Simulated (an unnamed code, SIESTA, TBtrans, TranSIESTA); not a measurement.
# Transport through Pd(111) with the stacking steps - - - -, part 3 of 5

Which level of theory is enough for the transmission of Pd(111) with the stacking steps - - - -? The current runs along the third cell vector; the first and last atoms are layers of the leads.

SIESTA 5.4.2, TranSIESTA 5.4.2, TBtrans 5.4.2 and the unnamed code; PBE, numerical atomic orbitals (DZP), PseudoDojo norm-conserving files converted to PSML; other levels are named step by step (the session's first sound run).

So far, conductance (G₀): step 4 (transmission at zero bias, case PBE, DZP) 0.858. Also open channels of the lead: step 4 1.39.

In doubt: a PseudoDojo file used here is known to give poor structures and forces (steps 6, 7, 8, 9, 12), which bears on pressures, cells, forces and phonons.

## (6) The junction at zero bias, case basis SZ

This step: PBE, numerical atomic orbitals (SZ), PseudoDojo norm-conserving files converted to PSML; open system by non-equilibrium Green functions (TranSIESTA 5.4.2).

Changed here: basis SZ. A smaller basis is cheaper as a rule and a larger one more complete; the conductance shows what that is worth. The electrode was run again at this level first.

DEV.fdf reads:

```
SystemLabel DEV
NumberOfAtoms 17
NumberOfSpecies 1
%block ChemicalSpeciesLabel
  1 46 Pd
%endblock ChemicalSpeciesLabel
LatticeConstant 1.0 Ang
%block LatticeVectors
  2.786001 0.000000 0.000000
  1.393000 2.412747 0.000000
  0.000000 0.000000 38.670921
%endblock LatticeVectors
AtomicCoordinatesFormat Ang
%block AtomicCoordinatesAndAtomicSpecies
  0.000000 0.000000 1.137380 1
  1.393000 0.804249 3.412140 1
  2.786001 1.608498 5.686900 1
  0.000000 0.000000 7.961660 1
  1.393000 0.804249 10.236420 1
  2.786001 1.608498 12.511180 1
  1.393000 0.804249 14.785940 1
  0.000000 0.000000 17.060700 1
  2.786001 1.608498 19.335461 1
  1.393000 0.804249 21.610221 1
  2.786001 1.608498 23.884981 1
  0.000000 0.000000 26.159741 1
  1.393000 0.804249 28.434501 1
  2.786001 1.608498 30.709261 1
  0.000000 0.000000 32.984021 1
  1.393000 0.804249 35.258781 1
  2.786001 1.608498 37.533541 1
%endblock AtomicCoordinatesAndAtomicSpecies
XC.Functional GGA
XC.Authors PBE
PAO.BasisSize SZ
PAO.EnergyShift 0.01 Ry
PAO.SplitNorm 0.15
Mesh.Cutoff 300 Ry
ElectronicTemperature 300 K
Spin non-polarized
MaxSCFIterations 200
SCF.MustConverge true
SCF.DM.Tolerance 0.002
SCF.H.Tolerance 0.03 eV
TS.SCF.DM.Tolerance 0.0001
TS.SCF.H.Tolerance 2.205e-04 Ry
SCF.Mixer.Method Pulay
SCF.Mixer.Weight 0.05
SCF.Mixer.History 10
WriteMullikenPop 1
%block kgrid.MonkhorstPack
  10 0 0 0.0
  0 10 0 0.0
  0 0 2 0.0
%endblock kgrid.MonkhorstPack
%block TS.Elecs
  Left
  Right
%endblock TS.Elecs
%block TS.Elec.Left
  HS ELEC.TSHS
  DM-init bulk
  chemical-potential Left
  semi-inf-direction -A3
  electrode-position 1
  bulk true
  Eta 0.0001 eV
  Out-of-core true
  tbt.Out-of-core false
%endblock TS.Elec.Left
%block TS.Elec.Right
  HS ELEC.TSHS
  DM-init bulk
  chemical-potential Right
  semi-inf-direction +A3
  electrode-position end -1
  bulk true
  Eta 0.0001 eV
  Out-of-core true
  tbt.Out-of-core false
%endblock TS.Elec.Right
%block TS.ChemPots
  Left
  Right
%endblock TS.ChemPots
%block TS.ChemPot.Left
  mu V/2
  contour.eq
    begin
      C-Left
      T-Left
    end
%endblock TS.ChemPot.Left
%block TS.Contour.C-Left
  part circle
  from -110.0 eV + V/2 to -10 kT + V/2
  points 40
  method g-legendre
%endblock TS.Contour.C-Left
%block TS.Contour.T-Left
  part tail
  from prev to inf
  points 10
  method g-fermi
%endblock TS.Contour.T-Left
%block TS.ChemPot.Right
  mu -V/2
  contour.eq
    begin
      C-Right
      T-Right
    end
%endblock TS.ChemPot.Right
%block TS.Contour.C-Right
  part circle
  from -110.0 eV - V/2 to -10 kT - V/2
  points 40
  method g-legendre
%endblock TS.Contour.C-Right
%block TS.Contour.T-Right
  part tail
  from prev to inf
  points 10
  method g-fermi
%endblock TS.Contour.T-Right
TS.Elecs.Neglect.Principal true
TS.Contours.Eq.Pole 2.5 eV
%block TS.Contours.nEq
  neq
%endblock TS.Contours.nEq
%block TS.Contour.nEq.neq
  part line
  from -|V|/2 - 5 kT to |V|/2 + 5 kT
  delta 0.02 eV
  method mid-rule
%endblock TS.Contour.nEq.neq
Diag.ParallelOverK true
SaveElectrostaticPotential true
DM.UseSaveDM true
SolutionMethod transiesta
TS.Voltage 0 eV
TS.SCF.dQ.Converge false
TS.Contours.nEq.Eta 0.005 eV
```

Started as:

```console
> OMP_NUM_THREADS=1 mpirun -n 4 siesta DEV.fdf > sz.scf0.out
```

Log:

```text
[...]
initatomlists: Number of atoms, orbitals, and projectors:     17   170   306
siesta: k-grid: Number of k-points = 116
ts: Voltage                                         =    0.0000 Volts
Attempting to read DM, EDM from TSDE file... Failed...
Attempting to read DM from file... Failed...
InitMesh: MESH = 30 x 30 x 432 = 388800
[...]
iscf     Eharris(eV)        E_KS(eV)     FreeEng(eV)     dDmax    Ef(eV) dHmax(eV)
[...]
ts-scf:   12   -70327.473436   -70327.478838   -70327.478838  0.000185 -4.619285  0.050168
[...]
ts-scf:   14   -70327.475072   -70327.475646   -70327.475646  0.000022 -4.619285  0.004549
ts-q:   197.949    53.950     0.051    53.950     0.050  0.251E-03
ts-scf:   15   -70327.475845   -70327.475746   -70327.475746  0.000035 -4.619285  0.001903
[...]
SCF Convergence by DM+H criterion
max |DM_out - DM_in|         :     0.0000349550
max |H_out - H_in|      (eV) :     0.0019031835
     Q(TS) - Q(dev)          :     0.0002512235
SCF cycle converged after 15 iterations
Total charge                  [Q]  :    306.00025
Excess charge                [dQ]  :  2.51224E-04
siesta:         Total =  -62634.353862
siesta:         Fermi =      -4.619285
Job completed
```

The open region is not held to a fixed charge; it ends 2.5e-4 electron over neutrality, which is small.

## (7) T(E) at 0 V, case basis SZ

This step: PBE, numerical atomic orbitals (SZ), PseudoDojo norm-conserving files converted to PSML; open system by non-equilibrium Green functions (TBtrans 5.4.2).

TBT.fdf reads:

```
TS.Voltage 0 eV
%block TBT.k
  18 0 0 0.0
  0 18 0 0.0
  0 0 1 0.0
%endblock TBT.k
%block TBT.Contour.line
  from -1.02 eV to 1.02 eV
  delta 0.04 eV
  method mid-rule
%endblock TBT.Contour.line
TBT.T.Bulk true
TBT.DOS.Gf true
TBT.T.Eig 0
TBT.Elecs.Eta 0.0001 eV
%include DEV.fdf
```

Started as:

```console
> OMP_NUM_THREADS=1 mpirun -n 4 tbtrans TBT.fdf > sz.tbt0.out
```

Log:

```text
[set-up: chosen lines alone; mixer, timer, moment and ruler lines and repeats of a warning are left out throughout]
                           *  WELCOME TO TBtrans  *
reinit: Reading from file TBT.fdf
reinit: System Label: DEV
tbt: Number of transport k-points = 164
tbt: Electronic temperature (reference)             =  300.0000 K
tbt: No applied bias
tbt:           >> Electrodes <<
tbt: >> Left
tbt:   Chemical shift                               =    0.000000 eV
tbt:   Electronic temperature                       =  300.000000 K
[...]
tbt:   Electronic temperature                       =  300.000000 K
tbt:   Electrode self-energy imaginary Eta          =  0.1000E-03 eV
ts:              >> TBtrans contour <<
 Left principal cell is perfect!
 Right principal cell is perfect!
Region (11): [A]-device
  [ 4 -- 14 ]
  [ 1 -- 3 ]
  [ 4 -- 6 ]
  [ 15 -- 17 ]
  [ 12 -- 14 ]
Region (5): [TRI] device region
tbt: Estimated file size of DEV.TBT.nc: 5.529 MB
[...]
Currents (ensure entire Fermi function window):
Left -> Right, V [V] / I [A]:  0.00000     V /  0.00000     A
Left -> Right, V [V] / P [W]:  0.00000     V /  0.00000     W
```

One spin. Transmission against energy, zero at the Fermi level:

| energy (eV) | transmission |
| --- | --- |
| -1.000 | 1.57 |
| -0.920 | 1.48 |
| -0.880 | 1.51 |
| -0.800 | 1.61 |
| -0.720 | 1.77 |
| -0.640 | 1.74 |
| -0.600 | 1.75 |
| -0.520 | 1.69 |
| -0.440 | 1.70 |
| -0.360 | 1.75 |
| -0.320 | 1.76 |
| -0.240 | 1.65 |
| -0.160 | 1.35 |
| -0.120 | 1.10 |
| -0.040 | 1.01 |
| 0.000 | 0.829 |
| 0.040 | 0.688 |
| 0.120 | 0.539 |
| 0.160 | 0.482 |
| 0.240 | 0.401 |
| 0.320 | 0.421 |
| 0.360 | 0.450 |
| 0.440 | 0.475 |
| 0.520 | 0.492 |
| 0.600 | 0.501 |
| 0.640 | 0.507 |
| 0.720 | 0.519 |
| 0.800 | 0.519 |
| 0.880 | 0.518 |
| 0.920 | 0.518 |
| 1.000 | 0.520 |

The conductance is 0.830 G0, 3.2 % under that of the case PBE, DZP. Per area that is a resistance of 0.00104 Ω µm², or 0.415 fΩ m² once the contact resistance of the lead's 1.377 channels (thermal mean) is taken off.

## (8) Self-consistent junction, 0 V, case basis DZ

This step: PBE, numerical atomic orbitals (DZ), PseudoDojo norm-conserving files converted to PSML; open system by non-equilibrium Green functions (TranSIESTA 5.4.2).

Changed here: basis DZ. A smaller basis is cheaper as a rule and a larger one more complete; the conductance shows what that is worth. The electrode was run again at this level first.

DEV.fdf, as its differences from that of step 6:

```diff
@@ -34,3 +34,3 @@
 XC.Authors PBE
-PAO.BasisSize SZ
+PAO.BasisSize DZ
 PAO.EnergyShift 0.01 Ry
```

Started as:

```console
> OMP_NUM_THREADS=1 mpirun -n 4 siesta DEV.fdf > dz.scf0.out
```

Log:

```text
[...]
initatomlists: Number of atoms, orbitals, and projectors:     17   272   306
siesta: k-grid: Number of k-points = 116
ts: Voltage                                         =    0.0000 Volts
Attempting to read DM, EDM from TSDE file... Failed...
Attempting to read DM from file... Failed...
InitMesh: MESH = 30 x 30 x 432 = 388800
[...]
iscf     Eharris(eV)        E_KS(eV)     FreeEng(eV)     dDmax    Ef(eV) dHmax(eV)
[...]
ts-scf:   17   -70277.525687   -70277.526014   -70277.526014  0.000026 -5.498131  0.004599
[...]
ts-scf:   19   -70277.526422   -70277.526447   -70277.526447  0.000120 -5.498131  0.000911
ts-q:   198.235    54.238    -0.236    54.238    -0.237  0.347E-03
ts-scf:   20   -70277.528460   -70277.527456   -70277.527456  0.000072 -5.498131  0.002135
[...]
SCF Convergence by DM+H criterion
max |DM_out - DM_in|         :     0.0000724099
max |H_out - H_in|      (eV) :     0.0021345064
     Q(TS) - Q(dev)          :     0.0003472767
SCF cycle converged after 20 iterations
Total charge                  [Q]  :    306.00035
Excess charge                [dQ]  :  3.47277E-04
siesta:         Total =  -62649.781077
siesta:         Fermi =      -5.498131
Job completed
```

The open region is not held to a fixed charge; it ends 3.5e-4 electron over neutrality, which is small.

## (9) T(E) at 0 V, case basis DZ

This step: PBE, numerical atomic orbitals (DZ), PseudoDojo norm-conserving files converted to PSML; open system by non-equilibrium Green functions (TBtrans 5.4.2).

TBT.fdf is that of step 7.

Started as:

```console
> OMP_NUM_THREADS=1 mpirun -n 4 tbtrans TBT.fdf > dz.tbt0.out
```

Log:

```text
[set-up: chosen lines alone; mixer, timer, moment and ruler lines and repeats of a warning are left out throughout]
                           *  WELCOME TO TBtrans  *
reinit: Reading from file TBT.fdf
reinit: System Label: DEV
tbt: Number of transport k-points = 164
tbt: Electronic temperature (reference)             =  300.0000 K
tbt: No applied bias
tbt:           >> Electrodes <<
tbt: >> Left
tbt:   Chemical shift                               =    0.000000 eV
tbt:   Electronic temperature                       =  300.000000 K
[...]
tbt:   Electronic temperature                       =  300.000000 K
tbt:   Electrode self-energy imaginary Eta          =  0.1000E-03 eV
ts:              >> TBtrans contour <<
 Left principal cell is perfect!
 Right principal cell is perfect!
Region (11): [A]-device
  [ 4 -- 14 ]
  [ 1 -- 3 ]
  [ 4 -- 6 ]
  [ 15 -- 17 ]
  [ 12 -- 14 ]
Region (5): [TRI] device region
tbt: Estimated file size of DEV.TBT.nc: 8.784 MB
[...]
Currents (ensure entire Fermi function window):
Left -> Right, V [V] / I [A]:  0.00000     V /  0.00000     A
Left -> Right, V [V] / P [W]:  0.00000     V /  0.00000     W
```

One spin. Transmission against energy, zero at the Fermi level:

| energy (eV) | transmission |
| --- | --- |
| -1.000 | 1.50 |
| -0.920 | 1.46 |
| -0.880 | 1.44 |
| -0.800 | 1.45 |
| -0.720 | 1.60 |
| -0.640 | 1.63 |
| -0.600 | 1.72 |
| -0.520 | 1.63 |
| -0.440 | 1.59 |
| -0.360 | 1.63 |
| -0.320 | 1.65 |
| -0.280 | 1.72 |
| -0.240 | 1.64 |
| -0.160 | 1.42 |
| -0.120 | 1.12 |
| -0.040 | 0.991 |
| 0.000 | 0.829 |
| 0.040 | 0.686 |
| 0.120 | 0.528 |
| 0.160 | 0.488 |
| 0.240 | 0.427 |
| 0.320 | 0.434 |
| 0.360 | 0.449 |
| 0.440 | 0.463 |
| 0.520 | 0.499 |
| 0.600 | 0.506 |
| 0.640 | 0.505 |
| 0.720 | 0.504 |
| 0.800 | 0.506 |
| 0.880 | 0.517 |
| 0.920 | 0.520 |
| 1.000 | 0.520 |

The conductance is 0.826 G0, 3.7 % under that of the case PBE, DZP. Per area that is a resistance of 0.00105 Ω µm², or 0.425 fΩ m² once the contact resistance of the lead's 1.388 channels (thermal mean) is taken off.

## (10) Self-consistent junction, 0 V, case functional LDA

This step: LDA, numerical atomic orbitals (DZP), PseudoDojo norm-conserving files converted to PSML; open system by non-equilibrium Green functions (TranSIESTA 5.4.2).

Changed here: functional LDA. The functional moves the levels of the channel against the Fermi level. The electrode was run again at this level first.

DEV.fdf, as its differences from that of step 8:

```diff
@@ -32,5 +32,5 @@
 %endblock AtomicCoordinatesAndAtomicSpecies
-XC.Functional GGA
-XC.Authors PBE
-PAO.BasisSize DZ
+XC.Functional LDA
+XC.Authors PW92
+PAO.BasisSize DZP
 PAO.EnergyShift 0.01 Ry
```

Started as:

```console
> OMP_NUM_THREADS=1 mpirun -n 4 siesta DEV.fdf > lda.scf0.out
```

Log:

```text
[...]
initatomlists: Number of atoms, orbitals, and projectors:     17   323   306
siesta: k-grid: Number of k-points = 116
ts: Voltage                                         =    0.0000 Volts
Attempting to read DM, EDM from TSDE file... Failed...
Attempting to read DM from file... Failed...
InitMesh: MESH = 30 x 30 x 432 = 388800
[...]
iscf     Eharris(eV)        E_KS(eV)     FreeEng(eV)     dDmax    Ef(eV) dHmax(eV)
[...]
ts-scf:   21   -69942.202804   -69942.201164   -69942.201164  0.000059 -6.031573  0.007082
[...]
ts-scf:   23   -69942.215222   -69942.208868   -69942.208868  0.000132 -6.031573  0.003239
ts-q:   197.540    53.540     0.460    53.540     0.461  0.107E-02
ts-scf:   24   -69942.209562   -69942.209197   -69942.209197  0.000031 -6.031573  0.002056
[...]
SCF Convergence by DM+H criterion
max |DM_out - DM_in|         :     0.0000310895
max |H_out - H_in|      (eV) :     0.0020559007
     Q(TS) - Q(dev)          :     0.0010655026
SCF cycle converged after 24 iterations
Total charge                  [Q]  :    306.00107
Excess charge                [dQ]  :  1.06550E-03
siesta:         Total =  -62414.769658
siesta:         Fermi =      -6.031573
Job completed
```

The open region is not held to a fixed charge; it ends 0.0011 electron over neutrality, which is small.

## (11) Transmission at zero bias, case functional LDA

This step: LDA, numerical atomic orbitals (DZP), PseudoDojo norm-conserving files converted to PSML; open system by non-equilibrium Green functions (TBtrans 5.4.2).

TBT.fdf is that of step 9.

Started as:

```console
> OMP_NUM_THREADS=1 mpirun -n 4 tbtrans TBT.fdf > lda.tbt0.out
```

Log:

```text
[set-up: chosen lines alone; mixer, timer, moment and ruler lines and repeats of a warning are left out throughout]
                           *  WELCOME TO TBtrans  *
reinit: Reading from file TBT.fdf
reinit: System Label: DEV
tbt: Number of transport k-points = 164
tbt: Electronic temperature (reference)             =  300.0000 K
tbt: No applied bias
tbt:           >> Electrodes <<
tbt: >> Left
tbt:   Chemical shift                               =    0.000000 eV
tbt:   Electronic temperature                       =  300.000000 K
[...]
tbt:   Electronic temperature                       =  300.000000 K
tbt:   Electrode self-energy imaginary Eta          =  0.1000E-03 eV
ts:              >> TBtrans contour <<
 Left principal cell is perfect!
 Right principal cell is perfect!
Region (11): [A]-device
  [ 4 -- 14 ]
  [ 1 -- 3 ]
  [ 4 -- 6 ]
  [ 15 -- 17 ]
  [ 12 -- 14 ]
Region (5): [TRI] device region
tbt: Estimated file size of DEV.TBT.nc: 10.411 MB
[...]
Currents (ensure entire Fermi function window):
Left -> Right, V [V] / I [A]:  0.00000     V /  0.00000     A
Left -> Right, V [V] / P [W]:  0.00000     V /  0.00000     W
```

One spin. Table of transmission by energy, zero at the Fermi level:

energy (eV), transmission and a bar from the least value:
```
   -1.000       1.33 #####################
   -0.920       1.28 ####################
   -0.880       1.30 ####################
   -0.800       1.36 ######################
   -0.720       1.46 ########################
   -0.640       1.49 #########################
   -0.600       1.55 ##########################
   -0.520       1.54 ##########################
   -0.440       1.52 ##########################
   -0.360       1.54 ##########################
   -0.320       1.62 ############################
   -0.240       1.71 ##############################
   -0.160       1.47 ########################
   -0.120       1.21 ##################
   -0.040       1.07 ###############
    0.000       0.89 ###########
    0.040       0.75 #######
    0.120       0.56 ###
    0.160       0.52 ##
    0.240       0.45 
    0.320       0.44 
    0.360       0.44 
    0.440       0.44 
    0.520       0.50 #
    0.600       0.50 ##
    0.640       0.50 ##
    0.720       0.50 ##
    0.800       0.51 ##
    0.880       0.53 ##
    0.920       0.53 ##
    1.000       0.55 ###
```

The conductance is 0.889 G0, 3.6 % over that of the case PBE, DZP. By hand: Mott's formula S = −(π²k²T/3e) d ln T/dE has the factor 7.33 µV/K × eV at 300 K; T(−0.05 eV) = 1.070 and T(+0.05 eV) = 0.7137 give a slope of -4.05 per eV and S ≈ 29.7 µV/K, against 26.2 from the full integral. Per area that is a resistance of 9.8e-4 Ω µm², or 0.374 fΩ m² once the contact resistance of the lead's 1.441 channels (thermal mean) is taken off.

## (12) The junction at zero bias, case basis SZP

This step: PBE, numerical atomic orbitals (SZP), PseudoDojo norm-conserving files converted to PSML; open system by non-equilibrium Green functions (TranSIESTA 5.4.2).

Changed here: basis SZP. A smaller basis is cheaper as a rule and a larger one more complete; the conductance shows what that is worth. The electrode was run again at this level first.

DEV.fdf, as its differences from that of step 10:

```diff
@@ -32,5 +32,5 @@
 %endblock AtomicCoordinatesAndAtomicSpecies
-XC.Functional LDA
-XC.Authors PW92
-PAO.BasisSize DZP
+XC.Functional GGA
+XC.Authors PBE
+PAO.BasisSize SZP
 PAO.EnergyShift 0.01 Ry
```

Started as:

```console
> OMP_NUM_THREADS=1 mpirun -n 4 siesta DEV.fdf > szp.scf0.out
```

Log:

```text
[...]
initatomlists: Number of atoms, orbitals, and projectors:     17   221   306
siesta: k-grid: Number of k-points = 116
ts: Voltage                                         =    0.0000 Volts
Attempting to read DM, EDM from TSDE file... Failed...
Attempting to read DM from file... Failed...
InitMesh: MESH = 30 x 30 x 432 = 388800
[...]
iscf     Eharris(eV)        E_KS(eV)     FreeEng(eV)     dDmax    Ef(eV) dHmax(eV)
[...]
ts-scf:   18   -70213.107923   -70213.107037   -70213.107037  0.000014 -6.394969  0.011299
[...]
ts-scf:   20   -70213.108914   -70213.108812   -70213.108812  0.000006 -6.394969  0.004204
ts-q:   197.736    53.737     0.264    53.737     0.264 -0.105E-03
ts-scf:   21   -70213.110491   -70213.109657   -70213.109657  0.000011 -6.394969  0.001392
[...]
SCF Convergence by DM+H criterion
max |DM_out - DM_in|         :     0.0000105166
max |H_out - H_in|      (eV) :     0.0013916458
     Q(TS) - Q(dev)          :    -0.0001045647
SCF cycle converged after 21 iterations
Total charge                  [Q]  :    305.99990
Excess charge                [dQ]  : -1.04565E-04
siesta:         Total =  -62654.128524
siesta:         Fermi =      -6.394969
Job completed
```

The open region is not held to a fixed charge; it ends 1.1e-4 electron under neutrality, which is small.

(Part 3 of 5 ends here.)

[Logs are printed without paths, hosts, clocks, repeated set-up lines and the standing remarks that a program may print on its own settings, such as how far it seeks lower states.]

[Hosts, paths, dates, database ids (printed as entryN), source tags and the programs' standing remarks are cut or masked in the printed files.]

[The hand estimate by Mott's formula is printed only where it lies within 25 % of the full integral.]
